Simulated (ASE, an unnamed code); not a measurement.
# 2H-MoTe2/1T-ZrS2 heterobilayer (75 atoms): cost and accuracy of settings

Aim: see how far forces, energy and gap of 2H-MoTe2/1T-ZrS2 heterobilayer (75 atoms) move when the settings change, and what each change costs. A setting counts as converged where the r.m.s. difference of forces stays under 1 % of the r.m.s. force.

Program: the unnamed code. Level of theory: Kohn-Sham DFT, PBE+D3(BJ), PAW (set soft_2, large core), plane waves. Results are calculated unless marked as measured.

### Step 1. The structure

The cell holds 75 atoms: 13 Mo, 26 Te, 12 Zr and 24 S. Cell: a = 12.685 Å, b = 12.685 Å, c = 23.810 Å, α = 90.0°, β = 90.0°, γ = 120.0°. It derives from Te2Mo and ZrS2. 13 cells of 2H-MoTe2 (a = 3.52 Å, strained -0.05 %) and 12 cells of 1T-ZrS2 (a = 3.66 Å, +0.05 %) on one hexagonal cell, twist 16.10 deg; facing planes 3.29 Å apart; 14 Å of vacuum; displaced by a Gaussian of 0.01 Å. Regions: layer 1, 39 atoms (13 Mo and 26 Te); layer 2, 36 atoms (12 Zr and 24 S). Vacuum lies along c.

Limits known from the start: Beside vacuum, support functions can miss their usual error bounds without a warning. Sampling is at Γ alone, for a cell whose shortest periodic width is 11 Å. No spin–orbit coupling is included, so levels derived from the heavy atoms are approximate.

### Step 2. Plane-wave single point

The first run fixes the reference, at a cutoff of 420 eV.

input.yaml

```yaml
crystal:
  lattice:
    - [12.6851, 0.0, 0.0]
    - [-6.34255, 10.98562, 0.0]
    - [0.0, 0.0, 23.81]
  atoms:
    - { symbol: Mo, position: [0.25754, 0.89784, 0.36991] }
    - { symbol: Te, position: [0.20492, 0.71823, 0.44476] }
    - { symbol: Te, position: [0.20607, 0.71781, 0.29435] }
    - { symbol: Mo, position: [0.33395, 0.66689, 0.3697] }
    - { symbol: Te, position: [0.28169, 0.48711, 0.44501] }
    - { symbol: Te, position: [0.2835, 0.48697, 0.29378] }
    - { symbol: Mo, position: [0.56557, 0.97425, 0.36971] }
    - { symbol: Te, position: [0.51373, 0.79457, 0.4457] }
    - { symbol: Te, position: [0.51213, 0.79423, 0.29358] }
    - { symbol: Mo, position: [0.17948, 0.1268, 0.36982] }
    - { symbol: Te, position: [0.1294, 0.94956, 0.44542] }
    - { symbol: Te, position: [0.12847, 0.94804, 0.29385] }
    - { symbol: Mo, position: [0.40975, 0.43525, 0.36971] }
    - { symbol: Te, position: [0.35837, 0.2572, 0.44544] }
    - { symbol: Te, position: [0.35845, 0.25644, 0.29429] }
    - { symbol: Mo, position: [0.64173, 0.74379, 0.36982] }
    - { symbol: Te, position: [0.58947, 0.56392, 0.44495] }
    - { symbol: Te, position: [0.58804, 0.56239, 0.29372] }
    - { symbol: Mo, position: [0.87102, 0.05117, 0.36969] }
    - { symbol: Te, position: [0.82074, 0.87303, 0.44508] }
    - { symbol: Te, position: [0.82075, 0.87307, 0.29414] }
    - { symbol: Mo, position: [0.4864, 0.20489, 0.36995] }
    - { symbol: Te, position: [0.43609, 0.02651, 0.44522] }
    - { symbol: Te, position: [0.43595, 0.02584, 0.29363] }
    - { symbol: Mo, position: [0.71747, 0.51315, 0.37052] }
    - { symbol: Te, position: [0.66732, 0.33318, 0.44501] }
    - { symbol: Te, position: [0.66754, 0.33364, 0.29402] }
    - { symbol: Mo, position: [0.94796, 0.82158, 0.37007] }
    - { symbol: Te, position: [0.89707, 0.63988, 0.44532] }
    - { symbol: Te, position: [0.89924, 0.64232, 0.29394] }
    - { symbol: Mo, position: [0.79545, 0.28265, 0.37043] }
    - { symbol: Te, position: [0.742, 0.09985, 0.44498] }
    - { symbol: Te, position: [0.74394, 0.10224, 0.29453] }
    - { symbol: Mo, position: [0.02399, 0.58884, 0.36917] }
    - { symbol: Te, position: [0.97481, 0.41197, 0.44462] }
    - { symbol: Te, position: [0.97426, 0.40968, 0.29362] }
    - { symbol: Mo, position: [0.10304, 0.35988, 0.36992] }
    - { symbol: Te, position: [0.05131, 0.17914, 0.44525] }
    - { symbol: Te, position: [0.04948, 0.17883, 0.2933] }
    - { symbol: Zr, position: [0.20967, 0.422, 0.64507] }
    - { symbol: S, position: [0.37374, 0.58909, 0.70551] }
    - { symbol: S, position: [0.37433, 0.42265, 0.58333] }
    - { symbol: Zr, position: [0.37436, 0.75326, 0.64428] }
    - { symbol: S, position: [0.54124, 0.92174, 0.70679] }
    - { symbol: S, position: [0.54103, 0.75418, 0.58343] }
    - { symbol: Zr, position: [0.20769, 0.92155, 0.6445] }
    - { symbol: S, position: [0.37444, 0.08797, 0.70624] }
    - { symbol: S, position: [0.37434, 0.92102, 0.58326] }
    - { symbol: Zr, position: [0.37427, 0.25408, 0.64449] }
    - { symbol: S, position: [0.54165, 0.42079, 0.70568] }
    - { symbol: S, position: [0.54161, 0.25366, 0.58348] }
    - { symbol: Zr, position: [0.54131, 0.58879, 0.64488] }
    - { symbol: S, position: [0.7084, 0.75489, 0.70641] }
    - { symbol: S, position: [0.7087, 0.58681, 0.58342] }
    - { symbol: Zr, position: [0.54001, 0.08639, 0.64479] }
    - { symbol: S, position: [0.70807, 0.25533, 0.70573] }
    - { symbol: S, position: [0.70861, 0.08756, 0.58243] }
    - { symbol: Zr, position: [0.70838, 0.42096, 0.64507] }
    - { symbol: S, position: [0.87419, 0.58862, 0.70638] }
    - { symbol: S, position: [0.87447, 0.42043, 0.58361] }
    - { symbol: Zr, position: [0.87408, 0.75454, 0.64542] }
    - { symbol: S, position: [0.04101, 0.92081, 0.70555] }
    - { symbol: S, position: [0.04204, 0.75481, 0.58342] }
    - { symbol: Zr, position: [0.70867, 0.92145, 0.64471] }
    - { symbol: S, position: [0.87575, 0.08852, 0.70621] }
    - { symbol: S, position: [0.87421, 0.92229, 0.58324] }
    - { symbol: Zr, position: [0.87323, 0.25463, 0.64518] }
    - { symbol: S, position: [0.04142, 0.41976, 0.70682] }
    - { symbol: S, position: [0.04153, 0.2543, 0.58338] }
    - { symbol: Zr, position: [0.04331, 0.58819, 0.64476] }
    - { symbol: S, position: [0.20798, 0.75374, 0.70517] }
    - { symbol: S, position: [0.20743, 0.58711, 0.5836] }
    - { symbol: Zr, position: [0.04223, 0.08851, 0.64488] }
    - { symbol: S, position: [0.20765, 0.25357, 0.70618] }
    - { symbol: S, position: [0.20786, 0.08746, 0.58328] }
kpoints:
  mp_grid: { grid: [1, 1, 1] }
hamiltonian:
  xc: pbe
  dispersion: d3bj
  pseudopotentials: { kind: paw, core: large }
scf:
  occupations: { method: fermi_dirac, width: 0.05 }
output:
  forces: true
  populations: true
  dos:
    method: { smearing: { sigma: 0.1 } }
    de: 0.1
    projected:
      site_lists:
        Mo: [Mo]
        S: [S]
        Te: [Te]
        Zr: [Zr]
        layer_1: [0, 1, 2, 3, 4, 5, 6, 7, 8, 9, 10, 11, 12, 13, 14, 15, 16, 17, 18, 19, 20, 21, 22, 23, 24, 25, 26, 27, 28, 29, 30, 31, 32, 33, 34, 35, 36, 37, 38]
        layer_2: [39, 40, 41, 42, 43, 44, 45, 46, 47, 48, 49, 50, 51, 52, 53, 54, 55, 56, 57, 58, 59, 60, 61, 62, 63, 64, 65, 66, 67, 68, 69, 70, 71, 72, 73, 74]
  eigenvalues: true
  bader: true
  write_density: true
  write_potential: true
  volumetric_format: npy
```

The run is started by

```bash
$ dft run input.yaml --threads 4 --pin off --max-ram 8192MiB --backend cpu --events-out ev --progress --plain --runs-dir out
```

Numbers of over 12 decimals in the logs are rounded to 6 here.

The program printed:

```text
Engine: dft, aarch64-unknown-linux-gnu
Pseudopotentials: kind: paw
Pseudopotential: Mo, paw, valence charge 14, recommended cutoff 420 eV (normal), Mo.paw
Pseudopotential: Te, paw, valence charge 6, recommended cutoff 420 eV (normal), Te.paw#standard-large-core
Pseudopotential: Zr, paw, valence charge 12, recommended cutoff 420 eV (normal), Zr.paw
Pseudopotential: S, paw, valence charge 6, recommended cutoff 420 eV (normal), S.paw
Functional definition: PBE
  parameter kappa = 0.804
  parameter beta = 0.066725
  exchange = pbe_x(kappa = kappa, mu = beta*pi^2/3)
  correlation = pbe_c(beta = beta)
Crystal: 75 atoms, lattice volume = 3318.011 Å³
Basis set: ecut = 420 eV, 64819 PW (Γ), exchange–correlation on 180×180×320 points (8 copies of the dense FFT grid, shifted against one another)
Bands: 388, of which v1, the nominal top of the filled ones, is band 313 counted from 1 (312 counted from 0)
Symmetry: 1 space group operations
Space group: P1 (ITA 1), of the structure as read, at distance tolerance 1.5e-4 Å
k-points: 1
Non-local potential: Mo, projectors of the file, l = 0: 3, l = 1: 2, l = 2: 2, l = 3: 1
Non-local potential: Te, projectors of the file, l = 0: 2, l = 1: 2, l = 2: 2, l = 3: 1
Non-local potential: Zr, projectors of the file, l = 0: 3, l = 1: 2, l = 2: 2, l = 3: 2
Non-local potential: S, projectors of the file, l = 0: 2, l = 1: 2, l = 2: 2
PAW form: soft (Blöchl's): semilocal exchange-correlation on the pseudo side does not see the compensation charge
PAW one-centre angular grid: Mo, 590 points (default); XC on 64 Gauss nodes
PAW one-centre angular grid: Te, 194 points (default); XC on 64 Gauss nodes
PAW one-centre angular grid: Zr, 590 points (default); XC on 64 Gauss nodes
PAW one-centre angular grid: S, 110 points (default); XC on 64 Gauss nodes
Initial density: superposition of atomic densities (neutral atoms: chi_scale 0, normalization atom)
Initial wavefunctions: pseudopotential atomic-orbital guess
Functional: x = pbe(κ = 0.804, μ = 0.219515), c = pbe(β = 0.066725)
SCF iter   1: F=—  HF=-264968.918302 eV  |F-HF|=—  |Δ(HF+E_count)|=         —  Δρ=3.83e-2  dr2=1.42e2  ethr=3.10e-3  ⟨swp⟩=9.0  Hψ=1979  notcnv=0  defer=6
preconditioner: auto → LDOS  [metal: Δε(μ)=0.008 eV  Ē_g=7.308 eV  σ=0.050 eV  W_gap=0.04  n_scr=488 (ndim 8)  ℏωp=13.3 eV  f_vac=0.430  D(μ)=67.36/eV (n_scr^D=386)  β→1.0]
SCF iter   2: F=—  HF=-264961.972090 eV  |F-HF|=—  |Δ(HF+E_count)|=    6.95e0  Δρ=3.10e-2  dr2=5.57e1  ethr=3.10e-3  ⟨swp⟩=3.0  Hψ=964  notcnv=0  defer=34
SCF iter   3: F=—  HF=-264949.879035 eV  |F-HF|=—  |Δ(HF+E_count)|=    1.21e1  Δρ=7.87e-3  dr2=7.81e0  ethr=3.10e-3  ⟨swp⟩=3.0  Hψ=776  notcnv=0  defer=25
SCF iter   4: F=—  HF=-264952.041780 eV  |F-HF|=—  |Δ(HF+E_count)|=    2.16e0  Δρ=1.55e-2  dr2=9.53e1  ethr=1.25e-3  ⟨swp⟩=3.0  Hψ=654  notcnv=0  defer=49  recentre
SCF iter   5: F=—  HF=-264949.110107 eV  |F-HF|=—  |Δ(HF+E_count)|=    2.93e0  Δρ=2.31e-3  dr2=1.51e0  ethr=1.25e-3  ⟨swp⟩=3.0  Hψ=661  notcnv=0  defer=46
SCF iter   6: F=—  HF=-264949.058679 eV  |F-HF|=—  |Δ(HF+E_count)|=   5.14e-2  Δρ=2.26e-3  dr2=1.42e0  ethr=2.41e-4  ⟨swp⟩=6.0  Hψ=515  notcnv=0  defer=46
SCF iter   7: F=—  HF=-264948.994415 eV  |F-HF|=—  |Δ(HF+E_count)|=   6.43e-2  Δρ=1.04e-3  dr2=6.55e-1  ethr=2.27e-4  ⟨swp⟩=3.0  Hψ=461  notcnv=0  defer=40
SCF iter   8: F=—  HF=-264948.945562 eV  |F-HF|=—  |Δ(HF+E_count)|=   4.89e-2  Δρ=5.91e-4  dr2=2.51e-1  ethr=1.05e-4  ⟨swp⟩=2.0  Hψ=349  notcnv=0  defer=40
SCF iter   9: F=—  HF=-264948.921462 eV  |F-HF|=—  |Δ(HF+E_count)|=   2.41e-2  Δρ=2.18e-4  dr2=3.25e-2  ethr=4.01e-5  ⟨swp⟩=2.0  Hψ=548  notcnv=0  defer=40
SCF iter  10: F=—  HF=-264948.920337 eV  |F-HF|=—  |Δ(HF+E_count)|=   1.12e-3  Δρ=1.75e-4  dr2=2.37e-2  ethr=5.19e-6  ⟨swp⟩=3.0  Hψ=444  notcnv=0  defer=40
SCF iter  11: F=—  HF=-264948.919322 eV  |F-HF|=—  |Δ(HF+E_count)|=   1.01e-3  Δρ=6.61e-5  dr2=2.72e-3  ethr=3.79e-6  ⟨swp⟩=1.0  Hψ=447  notcnv=0  defer=42
SCF iter  12: F=—  HF=-264948.919190 eV  |F-HF|=—  |Δ(HF+E_count)|=   1.32e-4  Δρ=1.09e-5  dr2=1.70e-5  ethr=4.34e-7  ⟨swp⟩=2.0  Hψ=373  notcnv=0  defer=42
SCF iter  13: F=—  HF=-264948.917083 eV  |F-HF|=—  |Δ(HF+E_count)|=   2.11e-3  Δρ=8.77e-6  dr2=1.73e-5  ethr=2.71e-9  ⟨swp⟩=2.0  Hψ=535  notcnv=0  defer=42
SCF iter  14: F=—  HF=-264948.917083 eV  |F-HF|=—  |Δ(HF+E_count)|=   5.81e-7  Δρ=3.70e-6  dr2=4.62e-6  ethr=2.71e-9  ⟨swp⟩=2.0  Hψ=424  notcnv=0  defer=42
SCF iter  15: F=—  HF=-264948.917083 eV  |F-HF|=—  |Δ(HF+E_count)|=   4.48e-8  Δρ=1.41e-6  dr2=6.54e-7  ethr=7.38e-10  ⟨swp⟩=1.0  Hψ=345  notcnv=0  defer=42
SCF iter  16: F=-264948.917083 eV  HF=-264948.917083 eV  |F-HF|=3.11e-8  |Δ(HF+E_count)|=   2.46e-8  Δρ=5.11e-7  dr2=4.14e-8  ethr=1.60e-11  ⟨swp⟩=22.0  Hψ=3592  notcnv=0
SCF 1 converged in 16 iterations: F = -264948.917083 eV  dr2 = 4.14e-8
  greatest PAW one-centre occupation: 0.998 electrons in one spin orbital (limit 2), on the Mo atom at site 18 (counted from 0), in its partial waves of l = 0
SCF converged after 16 iterations
Free energy (F): -264948.917083 eV
Harris-Foulkes:  -264948.917083 eV  (|F-HF|=3.11e-8)
Internal energy: -264948.814778 eV  (E = F + TS)
E sigma→0 (E₀):  -264948.865930 eV
Entropy (-TS):   -0.102305 eV (-1.364 meV/atom)
Fermi energy:    2.452639 eV
--- Per-component energies (eV) ---
  E_band       = -8014.425854
  E_kinetic    = 14047.960974
  E_local      = -284624.428480  (includes V_loc(G=0)·N_el)
  E_nonlocal   = 4497.121332
  E_hartree    = 135284.480293
  E_xc         = -15856.891473
  E_vxc        = -9513.608322  (∫ρ·V_xc dr)
  E_paw        = -206857.394473  (= ΣΔE_a)
  E_vpaw       = -2990.416051  (= ΣTr[D̂ρ^β])
  E_aug_tail   = 0.000906  (compensation charges beyond the density's cutoff)
  E_ewald      = 88588.719514
  E_disp       = -28.383372  (pairwise vdW)
  E_smearing   = -0.102305  (= −TS)
  E_closure    = 0.000000  (closes the sum)
  Σ components = -264948.917083   (vs F -264948.917083, Δ=0.00e0)
--- Forces (eV/Å), atoms counted from 1 ---
  atom   1  Mo    -0.13305068     0.03266961    -0.17578265
  atom   2  Te    -0.02452773    -0.04478333     0.32084904
  atom   3  Te    -0.09450444     0.00205552    -0.19139958
  atom   4  Mo     0.10822521    -0.05610150    -0.00441566
  atom   5  Te     0.03567536     0.04502104     0.37921835
  atom   6  Te    -0.18175302     0.01525637    -0.08930580
  atom   7  Mo    -0.41866927    -0.14295718    -0.14194399
  atom   8  Te    -0.14575173     0.03316146    -0.02757538
  atom   9  Te     0.13306437     0.04963280    -0.03623011
  atom  10  Mo    -0.20442007     0.24019916    -0.24337710
  atom  11  Te    -0.04474946    -0.18566554     0.27295338
  atom  12  Te    -0.04009340    -0.00599431    -0.05497190
  atom  13  Mo    -0.00850628     0.06444023    -0.05682386
  atom  14  Te     0.08587382    -0.10534145     0.31255448
[...]
atom  74  S      0.04219610     0.10017239    -0.06943306
  atom  75  S      0.00111269     0.05879158    -0.06682251
  max |Σ_I F_I| component: 6.35e-5 eV/Å
--- Band table (eV) ---
  k-point 0: bands = ["-58.1778", "-58.1727", "-58.1700", "-58.1684", [... 372 levels ...], "5.0855", "5.0903", "5.0983", "5.1067", "5.1178", "5.1226", "5.2237", "5.2297", "5.2336", "5.6374", "5.6451", "5.9287"]
--- Löwdin populations: 75 sites ---
  site symbol       q [e]
     0     Mo     14.0561
     1     Te      5.8500
     2     Te      5.8738
[...]
74      S      6.3703
  spilling = 0.006515 (of n_electrons = 626.000000)
--- Bader charges: 75 sites ---
  site symbol  charge [e]  shift [e]
     0     Mo      0.5818     0.0006
     1     Te     -0.2518     0.0003
     2     Te     -0.2881     0.0003
[...]
74      S     -1.0808     0.0006
  estimated error of the sums over rays = 8.5e-4 e
```

The job ended after 7.7 min (4 threads of Arm Neoverse N1, shared host; peak memory 4.1 GiB).

The program notes that potentials were chosen by core size.

Read from the output:

| Item | Value |
| --- | --- |
| free energy | -264948.9171 eV |
| free energy per atom | -3532.6522 eV/atom |
| SCF cycles | 16 |
| r.m.s. force component | 0.1519 eV/Å |
| longest force | 0.6001 eV/Å |
| Fermi energy | 2.453 eV |
| spacing of highest filled and lowest empty level | 0.3374 eV |
| levels partly filled by over 2 per cent | 5 |
| spilling of the projection | 0.006515 |

The r.m.s. force component of 0.15 eV/Å sets the scale for the differences below.

### Step 3. Support functions medium

With localised support functions most steps grow linearly with size, though the diagonalisation grows faster unless the density matrix is cut; this run measures error and cost at this size.

This step: Kohn-Sham DFT, PBE+D3(BJ), PAW (set soft_2, large core), localised support functions (medium) (unnamed code).

Edit input.yaml of step 2 so:

```diff
@@ -15,2 +15,5 @@
   occupations: { method: fermi_dirac, width: 0.05 }
+  eigensolver: { kind: { support_functions: { accuracy: medium } } }
+  mixing: { beta: 0.2 }
+  max_iter: 150
 output:
@@ -29,6 +32 @@
         layer_2: [39, 40, 41, 42, 43, 44, 45, 46, 47, 48, 49, 50, 51, 52, 53, 54, 55, 56, 57, 58, 59, 60, 61, 62, 63, 64, 65, 66, 67, 68, 69, 70, 71, 72, 73, 74]
-  eigenvalues: true
-  bader: true
-  write_density: true
-  write_potential: true
-  volumetric_format: npy
```

The program printed:

```text
Warning: scf.eigensolver.kind.support_functions: disabling space-group detection — the functions' gradient is summed over unrotated k-points, so no spatial operation reduces the k-mesh or symmetrises the density; time reversal is kept, so that k and −k are solved as one point where they differ and the mesh holds both, and exact exchange and, on two spinor components, a DFT+U term hold to it where the run has them: [...]
settings of this run that can trade accuracy for cost: scf.eigensolver.kind.support_functions [...]
[...]
Crystal: 75 atoms, lattice volume = 3318.011 Å³
Basis set: ecut = 420 eV, 64819 PW (Γ), exchange–correlation on 180×180×320 points (8 copies of the dense FFT grid, shifted against one another)
Bands: 376, of which v1, the nominal top of the filled ones, is band 313 counted from 1 (312 counted from 0)
Symmetry: 1 space group operations
k-points: 1
[...]
SCF iter   1: F=—  HF=-264920.679387 eV  |F-HF|=—  |Δ(HF+E_count)|=         —  Δρ=3.38e-2  dr2=1.39e2  ethr=1.00e-1
[...]
SCF iter  25: F=—  HF=-264948.967540 eV  |F-HF|=—  |Δ(HF+E_count)|=   9.20e-4  Δρ=5.88e-6  dr2=2.33e-6  ethr=6.24e-10  κ⁻¹=7.3e-5(r=7)
SCF iter  26: F=-264948.969236 eV  HF=-264948.969084 eV  |F-HF|=1.52e-4  |Δ(HF+E_count)|=   1.54e-3  Δρ=5.03e-6  dr2=1.35e-6  ethr=3.72e-10
SCF 1 converged in 26 iterations: F = -264949.005394 eV  dr2 = 1.35e-6
[...]
output.dos: on the support functions the solved levels are converged up to 1.885 eV from the Fermi level, so that the curves end at 1.267 eV, below the run's highest bands: a larger scf.n_extra_bands or scf.max_iter (beside forces or a stress its default or more) can extend them
SCF converged after 26 iterations
Stability not checked: this state was not tested for a lower state beside it, because the mixer in use, unlike msr1, does not test its closes by its own steps (another_mixer; see scf.mixing.algorithm and scf.lower_state_search)
Free energy (F): -264949.005394 eV
[...]
Internal energy: -264948.903609 eV  (E = F + TS)
E sigma→0 (E₀):  -264948.954502 eV
Entropy (-TS):   -0.101785 eV (-1.357 meV/atom)
Fermi energy:    2.452514 eV
[...]
Σ components = -264949.005394   (vs F -264949.005394, Δ=0.00e0)
--- Forces (eV/Å), atoms counted from 1 ---
  atom   1  Mo    -0.13285466     0.03253902    -0.17596955
  atom   2  Te    -0.02442611    -0.04481409     0.31620591
  atom   3  Te    -0.09445993     0.00193682    -0.18754882
  atom   4  Mo     0.10823909    -0.05630067    -0.00352717
[...]
atom  75  S      0.00101956     0.05896579    -0.06539536
  max |Σ_I F_I| component: 1.69e-2 eV/Å
--- Band table (eV) ---
[...]
guard bands above this table: 31 of the run's 376 bands (output.publish_guard_bands: true publishes all)
--- Löwdin populations: 75 sites ---
  site symbol       q [e]
     0     Mo     14.0559
     1     Te      5.8502
     2     Te      5.8739
[...]
74      S      6.3704
  spilling = 0.006513 (of n_electrons = 626.000000)
[...]
```

Elapsed: 12 min, on 4 threads; peak memory 5.6 GiB.

The program notes that the band table was not solved further than the SCF left it and it switched symmetry off. Further notices: vacuum switching off with vacuum.

Keys that differ from the reference: support_functions.accuracy = "medium", scf.max_iter = 150 and scf.mixing.beta = 0.2.

Forces differ from the reference by 1.5 meV/Å r.m.s., 0.96 % of their size, within a tolerance of 1 %; the energy by -1.2 meV/atom. It took 12 min and 26 cycles; the reference's time can't be set against it, since the two runs asked for unlike analyses.

(Part 1 of 3 ends here.)

[Logs are printed without paths, hosts, clocks, repeated set-up lines and the standing remarks that a program may print on its own settings, such as how far it seeks lower states.]

[Hosts, paths, dates, database ids (printed as entryN), source tags and the programs' standing remarks are cut or masked in the printed files.]
